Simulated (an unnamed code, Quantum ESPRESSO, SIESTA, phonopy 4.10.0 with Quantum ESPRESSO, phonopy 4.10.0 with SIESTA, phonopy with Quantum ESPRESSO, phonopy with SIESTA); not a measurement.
## KAl3 (Fm-3m): what a setting does to phonons from forces

Which setting is enough for the force constants of KAl3 (Fm-3m)?

Calculated with Quantum ESPRESSO 7.5; DFT PBEsol, plane waves, GBRV ultrasoft pseudopotentials (first level).

Report form: the programs' logs are mostly left out.

The structure was built from a prototype and need not be the compound's stable phase.

### 1. The starting structure

Symmetry: Fm-3m, No. 225, cubic system. Conventional cell: a = 7.756 Å, b = 7.756 Å, c = 7.756 Å, α = 90.00°, β = 90.00°, γ = 90.00°. K has 8 Al at 3.36 Å nearest. Nearest to Al lie 8 Al at 3.36 Å. Nearest to Al lie 4 Al at 3.36 Å and 4 K at 3.36 Å. Farther neighbours are not listed.

### 2. A first look

A cheap run with smearing and empty bands tells whether the crystal has a gap, which sets the smearing width and the k meshes later on.

This step: DFT PBEsol, scalar-relativistic, plane waves, PAW; PAW set soft_1 (unnamed code).

Input file input.yaml:

```yaml
crystal:
  lattice:
    - [-3.87798244, 0.0, 3.87798244]
    - [0.0, 3.87798244, 3.87798244]
    - [-3.87798244, 3.87798244, 0.0]
  atoms:
    - { symbol: K, position: [0.0, 0.0, 0.0] }
    - { symbol: Al, position: [0.5, 0.5, 0.5] }
    - { symbol: Al, position: [0.75, 0.75, 0.75] }
    - { symbol: Al, position: [0.25, 0.25, 0.25] }
kpoints:
  mp_grid: { grid: [4, 4, 4] }
hamiltonian:
  xc: pbesol
  pseudopotentials: { kind: paw, paw: { folder: soft_1 }, xc_functional: pbe }
scf:
  occupations: { method: gaussian, width: 0.1 }
output:
  forces: true
  stress: true
  eigenvalues: true
```

Launch:

```
$ dft run input.yaml --threads 2 --pin off --max-ram 5120MiB --backend cpu --events-out ev --progress --plain --runs-dir out
```

Run time: 4.9 s. Hardware: 2 threads of Intel Xeon at 2.50GHz (Skylake/Cascade Lake), shared host; peak memory 0.34 GiB; 3.3 s of CPU time.

Worked out from the results:

* pressure: -6.093 GPa
* volume per atom: 29.16 Å³
* gap on the k-mesh: 0 eV

No gap opens on this mesh, so smearing is kept; the start stands at -6.1 GPa.

### 3. Relaxing the cell, Quantum ESPRESSO PBEsol

A level has its own equilibrium cell, which is sought here; levels that aren't relaxed below take the first one's cell. Plane waves with GBRV ultrasoft potentials: the basis doesn't move with the atoms and converges with the cutoff.

This step: DFT PBEsol, plane waves, GBRV ultrasoft pseudopotentials (Quantum ESPRESSO 7.5).

Input file relax.py:

```python
import os
import numpy as np
from ase.io import read, write
from ase.calculators.espresso import Espresso, EspressoProfile
from ase.constraints import FixSymmetry
from ase.optimize import BFGS
from ase.filters import FrechetCellFilter

def calculator(label):
    return Espresso(profile=EspressoProfile(command='mpirun -n 2 pw.x -nk 2', pseudo_dir=os.path.abspath('pseudo')), directory=label,
                    pseudopotentials={'K': 'K.upf', 'Al': 'Al.upf'}, kpts=(10, 10, 10),
                    input_data=dict(ecutwfc=54.0, ecutrho=324.0, occupations='smearing', smearing='fd', degauss=0.00735, conv_thr=1e-10,
                                    mixing_beta=0.7, electron_maxstep=200, tprnfor=True, tstress=True))

atoms = read('POSCAR')
atoms.set_constraint(FixSymmetry(atoms, symprec=1e-3))
atoms.calc = calculator('relax')
opt = BFGS(FrechetCellFilter(atoms), trajectory='relax.traj')
if not opt.run(fmax=0.002, steps=80):
    raise RuntimeError('relaxation not converged')
print('cell', atoms.cell.cellpar().round(4), 'volume per atom', round(atoms.get_volume() / len(atoms), 4))
```

Input file POSCAR:

```
K  Al
 1.0000000000000000
    -3.8779824399999998    0.0000000000000000    3.8779824399999998
     0.0000000000000000    3.8779824399999998    3.8779824399999998
    -3.8779824399999998    3.8779824399999998    0.0000000000000000
 K   Al 
   1   3
Direct
 -0.0000000000000000  0.0000000000000000 -0.0000000000000000
  0.5000000000000000  0.5000000000000000  0.5000000000000000
  0.7500000000000000  0.7500000000000000  0.7500000000000000
  0.2500000000000000  0.2500000000000000  0.2500000000000000
```

Launch:

```
$ python relax.py
```

Relaxation path:

```
step  energy less that of the first step (eV)  volume (Å³)
   1                                   0.0000       116.64
   2                                  -0.0495       115.30
   3                                  -0.5723        99.24
   4                                  -0.7968        85.41
   5                                  -0.7978        84.30
   6                                  -0.7978        84.50
```

```
conventional cell, symmetrised  before  after   change
                         a (Å)   7.756  6.966  -10.2 %
                         b (Å)   7.756  6.966  -10.2 %
                         c (Å)   7.756  6.966  -10.2 %
              volume (Å³/atom)   29.16  21.13  -27.6 %
```

Final coordinates:

```cif
data_structure
_symmetry_space_group_name_H-M 'P 1'
_symmetry_Int_Tables_number 1
_cell_length_a 4.9256
_cell_length_b 4.9256
_cell_length_c 4.9256
_cell_angle_alpha 60.000
_cell_angle_beta 60.000
_cell_angle_gamma 60.000
_cell_volume 84.50
loop_
_atom_site_label
_atom_site_type_symbol
_atom_site_fract_x
_atom_site_fract_y
_atom_site_fract_z
_atom_site_occupancy
K1 K 0.00000 0.00000 0.00000 1
Al2 Al 0.50000 0.50000 0.50000 1
Al3 Al 0.75000 0.75000 0.75000 1
Al4 Al 0.25000 0.25000 0.25000 1
```

Worked out from the results:

```
volume per atom : 21.13 Å³
```

The cutoff is raised for this step, since the stress converges more slowly than the forces and a low one would shrink the cell.

### 4. Displaced cells, Quantum ESPRESSO PBEsol (own cell)

At the zone centre all cells move alike, so single atoms of the unit cell are moved, by 0.02 Å along the few directions that symmetry leaves unlike. A plane-wave run of another program serves as the yardstick of the series.

Input file forces.py:

```python
import os
import numpy as np
from ase.io import read, write
from ase.calculators.espresso import Espresso, EspressoProfile
from glob import glob

def calculator(label):
    return Espresso(profile=EspressoProfile(command='mpirun -n 2 pw.x -nk 2', pseudo_dir=os.path.abspath('pseudo')), directory=label,
                    pseudopotentials={'K': 'K.upf', 'Al': 'Al.upf'}, kpts=(10, 10, 10),
                    input_data=dict(ecutwfc=40.0, ecutrho=240.0, occupations='smearing', smearing='fd', degauss=0.00735, conv_thr=1e-10,
                                    mixing_beta=0.7, electron_maxstep=200, tprnfor=True, tstress=False))

forces = []
for name in sorted(glob('POSCAR-*')):
    atoms = read(name, format='vasp')
    atoms.calc = calculator(name.replace('POSCAR', 'disp'))
    forces.append(atoms.get_forces())
    print(name, 'energy', round(atoms.get_potential_energy(), 6), 'eV  largest force', round(float(abs(forces[-1]).max()), 5), 'eV/A', flush=True)
np.save('forces.npy', np.array(forces))
```

Input file POSCAR:

```
K  Al
 1.0000000000000000
    -3.4829586999999989    0.0000000000000000    3.4829586999999997
     0.0000000000000000    3.4829587000000006    3.4829586999999975
    -3.4829586999999989    3.4829587000000024    0.0000000000000000
 K   Al 
   1   3
Direct
  0.0000000000000000  0.0000000000000000 -0.0000000000000000
  0.4999999999999999  0.5000000000000000  0.5000000000000000
  0.7499999999999999  0.7500000000000001  0.7500000000000000
  0.2499999999999999  0.2500000000000000  0.2500000000000000
```

Input file displace.py:

```python
import phonopy
from phonopy.interface.calculator import read_crystal_structure, write_supercells_with_displacements

cell, info = read_crystal_structure('POSCAR', interface_mode='vasp')
ph = phonopy.Phonopy(cell, supercell_matrix=[1, 1, 1], primitive_matrix='P')
ph.generate_displacements(distance=0.02)
write_supercells_with_displacements('vasp', ph.supercell, ph.supercells_with_displacements)
ph.save('phonopy_disp.yaml')
print(len(ph.supercells_with_displacements), 'displaced supercells of', len(ph.supercell), 'atoms')
```

Launch:

```
$ python displace.py
$ python forces.py
```

The largest force components lie between 0.034 and 0.079 eV/Å. The forces are taken at 40 Ry, well under the cutoff of the relaxation, so they carry a larger basis error.

### 5. From forces to phonons, Quantum ESPRESSO PBEsol (own cell)

Forces over shifts give the constants, symmetry fills in the rest, and the drift of the forces is removed so that the acoustic modes vanish at Γ.

Input file phonons.py:

```python
import numpy as np
import phonopy

ph = phonopy.load('phonopy_disp.yaml', produce_fc=False, is_nac=False)
f = np.load('forces.npy')
ph.forces = f - f.mean(axis=1, keepdims=True)
ph.produce_force_constants()
ph.symmetrize_force_constants()
ph.run_qpoints([[0, 0, 0]])
print('THz', np.round(ph.qpoints.frequencies[0], 3))
ph.set_irreps([0, 0, 0], degeneracy_tolerance=0.05)
ph.show_irreps()
```

Launch:

```
$ python phonons.py
```

Numbers from this step:

| Property | Result |
| --- | --- |
| highest optical zone-centre mode (no LO-TO term) | 251.2 cm⁻¹ |
| lowest optical zone-centre mode | 148.2 cm⁻¹ |

No LO-TO term; unit eigenvectors of the mass-weighted matrix. The modes at Γ (shares of kinetic energy by element, %):

```
mode  frequency (cm⁻¹)  symmetry  K %  Al %
   1               0.0       T1u   33    67
   2               0.0       T1u   33    67
   3               0.0       T1u   33    67
   4             148.2       T2g    0   100
   5             148.2       T2g    0   100
   6             148.2       T2g    0   100
   7             176.0       T1u   11    89
   8             176.0       T1u   11    89
   9             176.0       T1u   11    89
  10             251.2       T1u   57    43
  11             251.2       T1u   57    43
  12             251.2       T1u   57    43
```

Displacements in mode 6 (148.2 cm⁻¹), the largest set to 1:
```
K1   0.00  0.00  0.00
Al2  0.00  0.00  0.00
Al3  0.30  1.00  0.08
Al4 -0.30 -1.00 -0.08
```

Displacements in mode 12 (251.2 cm⁻¹), the largest set to 1:
```
K1   0.00 -0.10  1.00
Al2  0.00  0.00  0.04
Al3  0.00  0.07 -0.75
Al4  0.00  0.07 -0.75
```

The lowest optical mode at Γ lies at 148 cm⁻¹.

### 6. Displaced cells, energy shift 0.001 Ry

The energy shift sets how far the orbitals reach: a small one means longer, softer and dearer orbitals. Strictly confined atomic orbitals (SZ) keep the basis small; forces then carry an error of the basis and a ripple from the real-space grid.

This step: DFT PBEsol, numerical atomic orbitals (SZ), PseudoDojo norm-conserving pseudopotentials converted to PSML (SIESTA 5.4.2).

Input file forces.py:

```python
import os
import numpy as np
from ase.io import read, write
from ase.units import Rydberg
from ase.calculators.siesta import Siesta
from ase.calculators.siesta.parameters import Species
from glob import glob

def calculator(label):
    return Siesta(label='siesta', directory=label, command='mpirun -n 2 siesta < PREFIX.fdf > PREFIX.out', xc='PBEsol', basis_set='SZ',
                  energy_shift=0.001 * Rydberg, mesh_cutoff=800 * Rydberg, spin='non-polarized', pseudo_path=os.path.abspath('pseudo'), symlink_pseudos=True,
                  species=[Species(symbol=e, basis_set='SZ', pseudopotential=e + '.psml') for e in ['K', 'Al']],
                  fdf_arguments={'kgrid.MonkhorstPack': ['10 0 0 0.0', '0 10 0 0.0', '0 0 10 0.0'], 'SCF.DM.Tolerance': 1e-6, 'MaxSCFIterations': 200, 'SCF.MustConverge': True,
                                 'ElectronicTemperature': '0.1 eV', 'SCF.Mixer.Weight': 0.2, 'SCF.Mixer.History': 8, 'Diag.ParallelOverK': True,
                                 'Grid.CellSampling': ['0.5 0.5 0.0', '0.5 0.0 0.5', '0.0 0.5 0.5']})

forces = []
for name in sorted(glob('POSCAR-*')):
    atoms = read(name, format='vasp')
    atoms.calc = calculator(name.replace('POSCAR', 'disp'))
    forces.append(atoms.get_forces())
    print(name, 'energy', round(atoms.get_potential_energy(), 6), 'eV  largest force', round(float(abs(forces[-1]).max()), 5), 'eV/A', flush=True)
np.save('forces.npy', np.array(forces))
```

POSCAR is that of step 4.

displace.py is that of step 4.

Launch:

```
$ python displace.py
$ python forces.py
```

The largest force components lie between 0.047 and 0.11 eV/Å.

### 7. From forces to phonons, energy shift 0.001 Ry

phonons.py is that of step 5.

Launch:

```
$ python phonons.py
```

The highest optical mode goes from 251 cm⁻¹ in the first run to 291 cm⁻¹ in the same cell.

### 8. The two compared: Quantum ESPRESSO PBEsol GBRV ultrasoft 40 (own cell) and SIESTA PBEsol SZ, shift 0.001 Ry

Modes are matched by rank at each shared wavevector, so modes of unlike symmetry can be paired where their order differs.

Numbers from this step:

- root-mean-square difference: 44.9 cm⁻¹
- largest difference: 58.62 cm⁻¹

Mode numbers are those of the first run; the acoustic modes at Γ are left out. Frequencies side by side, by row:

```
q (reciprocal lattice)  mode  Quantum ESPRESSO PBEsol GBRV ultrasoft 40 (own cell) (cm⁻¹)  SIESTA PBEsol SZ, shift 0.001 Ry (cm⁻¹)
                 0 0 0     4                                                        148.2                                    206.8
                 0 0 0     5                                                        148.2                                    206.8
                 0 0 0     6                                                        148.2                                    206.8
                 0 0 0     7                                                          176                                    208.4
                 0 0 0     8                                                          176                                    208.4
                 0 0 0     9                                                          176                                    208.4
                 0 0 0    10                                                        251.2                                    290.7
                 0 0 0    11                                                        251.2                                    290.7
                 0 0 0    12                                                        251.2                                    290.7
```

The largest difference on the solved modes is 58.6 cm⁻¹, 23 % of the first level's highest frequency, between 148 and 207 cm⁻¹ as paired by rank.

### 9. Forces on displaced atoms, energy shift 0.005 Ry

Changes to forces.py since step 6:

```diff
@@ -10,3 +10,3 @@
     return Siesta(label='siesta', directory=label, command='mpirun -n 2 siesta < PREFIX.fdf > PREFIX.out', xc='PBEsol', basis_set='SZ',
-                  energy_shift=0.001 * Rydberg, mesh_cutoff=800 * Rydberg, spin='non-polarized', pseudo_path=os.path.abspath('pseudo'), symlink_pseudos=True,
+                  energy_shift=0.005 * Rydberg, mesh_cutoff=800 * Rydberg, spin='non-polarized', pseudo_path=os.path.abspath('pseudo'), symlink_pseudos=True,
                   species=[Species(symbol=e, basis_set='SZ', pseudopotential=e + '.psml') for e in ['K', 'Al']],
```

POSCAR is that of step 6.

displace.py is that of step 6.

Launch:

```
$ python displace.py
$ python forces.py
```

The largest force components lie between 0.053 and 0.11 eV/Å.

### 10. From forces to phonons, energy shift 0.005 Ry

phonons.py is that of step 7.

Launch:

```
$ python phonons.py
```

The highest optical mode goes from 251 cm⁻¹ in the first run to 292 cm⁻¹ in the same cell.

### 11. Side by side: Quantum ESPRESSO PBEsol GBRV ultrasoft 40 (own cell) and SIESTA PBEsol SZ, shift 0.005 Ry

Numbers from this step:

| Item | Value |
| --- | --- |
| root-mean-square difference | 53.73 cm⁻¹ |
| largest difference | 70.42 cm⁻¹ |

Optical modes, paired by symmetry label. Frequencies side by side, by row:

```
q (reciprocal lattice)  mode  Quantum ESPRESSO PBEsol GBRV ultrasoft 40 (own cell) (cm⁻¹)  SIESTA PBEsol SZ, shift 0.005 Ry (cm⁻¹)
                 0 0 0     4                                                        148.2                                    218.7
                 0 0 0     5                                                        148.2                                    218.7
                 0 0 0     6                                                        148.2                                    218.7
                 0 0 0     7                                                          176                                    221.2
                 0 0 0     8                                                          176                                    221.2
                 0 0 0     9                                                          176                                    221.2
                 0 0 0    10                                                        251.2                                    291.9
                 0 0 0    11                                                        251.2                                    291.9
                 0 0 0    12                                                        251.2                                    291.9
```

The largest difference on the solved modes is 70.4 cm⁻¹, 28 % of the first level's highest frequency, on a mode that goes from 148 to 219 cm⁻¹.

### 12. Forces on displaced atoms, energy shift 0.01 Ry

Changes to forces.py since step 9:

```diff
@@ -10,3 +10,3 @@
     return Siesta(label='siesta', directory=label, command='mpirun -n 2 siesta < PREFIX.fdf > PREFIX.out', xc='PBEsol', basis_set='SZ',
-                  energy_shift=0.005 * Rydberg, mesh_cutoff=800 * Rydberg, spin='non-polarized', pseudo_path=os.path.abspath('pseudo'), symlink_pseudos=True,
+                  energy_shift=0.01 * Rydberg, mesh_cutoff=800 * Rydberg, spin='non-polarized', pseudo_path=os.path.abspath('pseudo'), symlink_pseudos=True,
                   species=[Species(symbol=e, basis_set='SZ', pseudopotential=e + '.psml') for e in ['K', 'Al']],
```

POSCAR is that of step 9.

displace.py is that of step 9.

Launch:

```
$ python displace.py
$ python forces.py
```

The largest force components lie between 0.054 and 0.11 eV/Å.

### 13. Force constants by phonopy, energy shift 0.01 Ry

phonons.py is that of step 10.

Launch:

```
$ python phonons.py
```

The highest optical mode goes from 251 cm⁻¹ in the first run to 290 cm⁻¹ in the same cell.

### 14. Side by side: Quantum ESPRESSO PBEsol GBRV ultrasoft 40 (own cell) and SIESTA PBEsol SZ, shift 0.01 Ry

Numbers from this step:

```
root-mean-square difference : 53.19 cm⁻¹
largest difference          : 68.89 cm⁻¹
```

Optical modes, paired by symmetry label. Frequencies side by side, by row:

```
q (reciprocal lattice)  mode  Quantum ESPRESSO PBEsol GBRV ultrasoft 40 (own cell) (cm⁻¹)  SIESTA PBEsol SZ, shift 0.01 Ry (cm⁻¹)
                 0 0 0     4                                                        148.2                                   217.1
                 0 0 0     5                                                        148.2                                   217.1
                 0 0 0     6                                                        148.2                                   217.1
                 0 0 0     7                                                          176                                   223.2
                 0 0 0     8                                                          176                                   223.2
                 0 0 0     9                                                          176                                   223.2
                 0 0 0    10                                                        251.2                                   290.1
                 0 0 0    11                                                        251.2                                   290.1
                 0 0 0    12                                                        251.2                                   290.1
```

The largest difference on the solved modes is 68.9 cm⁻¹, 27 % of the first level's highest frequency, on a mode that goes from 148 to 217 cm⁻¹.

### 15. Forces on displaced atoms, energy shift 0.02 Ry

Changes to forces.py since step 12:

```diff
@@ -10,3 +10,3 @@
     return Siesta(label='siesta', directory=label, command='mpirun -n 2 siesta < PREFIX.fdf > PREFIX.out', xc='PBEsol', basis_set='SZ',
-                  energy_shift=0.01 * Rydberg, mesh_cutoff=800 * Rydberg, spin='non-polarized', pseudo_path=os.path.abspath('pseudo'), symlink_pseudos=True,
+                  energy_shift=0.02 * Rydberg, mesh_cutoff=800 * Rydberg, spin='non-polarized', pseudo_path=os.path.abspath('pseudo'), symlink_pseudos=True,
                   species=[Species(symbol=e, basis_set='SZ', pseudopotential=e + '.psml') for e in ['K', 'Al']],
```

POSCAR is that of step 12.

displace.py is that of step 12.

Launch:

```
$ python displace.py
$ python forces.py
```

The largest force components lie between 0.055 and 0.099 eV/Å.

### 16. Force constants by phonopy, energy shift 0.02 Ry

phonons.py is that of step 13.

Launch:

```
$ python phonons.py
```

The highest optical mode goes from 251 cm⁻¹ in the first run to 280 cm⁻¹ in the same cell.

[end of part 1 of 2]

[Host names and launcher messages were left out of these logs when they were recorded.]

[Logs are printed without paths, hosts, clocks, repeated set-up lines and the standing remarks that a program may print on its own settings, such as how far it seeks lower states.]

[Hosts, paths, dates, database ids (printed as entryN), source tags and the programs' standing remarks are cut or masked in the printed files.]
